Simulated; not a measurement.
## A ladder of settings on bare Al-Cu alloy nanowire along [110] (74 atoms)

The cell holds 74 atoms: 37 Cu and 37 Al. Its edges and angles: a = 21.150 Å, b = 26.183 Å, c = 5.320 Å, α = 90.0°, β = 90.0°, γ = 90.0°. It derives from Al (fcc) and Cu. hexagon section of size parameter 8.03 A cut from fcc Al (a = 4.05 A) along [110], 2 periods, 9 A of vacuum, 37 atoms Cu at random; minimised with a classical potential (cell length normal to the plane free). Vacuum lies along a and b. The structure's axis is c.

- method: Kohn-Sham DFT, PBE, PAW (set soft_2), plane waves (and 3 further levels or steps)
- program: unnamed code
- settings of one run: cutoff 420 eV, 1×1×4 k-mesh, Methfessel-Paxton occupations, smearing width 0.15 eV, threads 4, repeats 1×1×1
- cost: 7 runs, 37 min in all on 4 threads of Arm Neoverse V2, shared host (the runs of this entry)
- notes: The program’s warnings: slots ram shed and xc potential rough in thin density. 12 levels are partly filled, by over 2 % (on the run’s k-points), as in a metal. The host structure and its lattice constant were typed by rule, without a check against the phase diagram. Beside vacuum, support functions can miss their usual error bounds without a warning.
- free energy per atom: -3581.1774 eV/atom
- r.m.s. force component: 0.2131 eV/Å
- wall time of the 7 DFT runs: 37 min

Tightening the reference moves its forces by 0.25 % with a cutoff of 600 eV and 0.001 % with the preset high at the same cutoff, within the tolerance. No finished run tests a denser k-mesh on its own, so convergence there is open, and in a cell without a clear gap sampling can be the largest error. Of the other numerical variants, support functions high (0.26 %) and support functions medium (0.33 %) stay within 1 % of the reference; Γ point alone (105 %) lies over 1 %. The change to dispersion D4 moves the forces by 57 meV/Å r.m.s. (27 %).

[Hosts, paths, dates, database ids (printed as entryN), source tags and the programs' standing remarks are cut or masked in the printed files.]
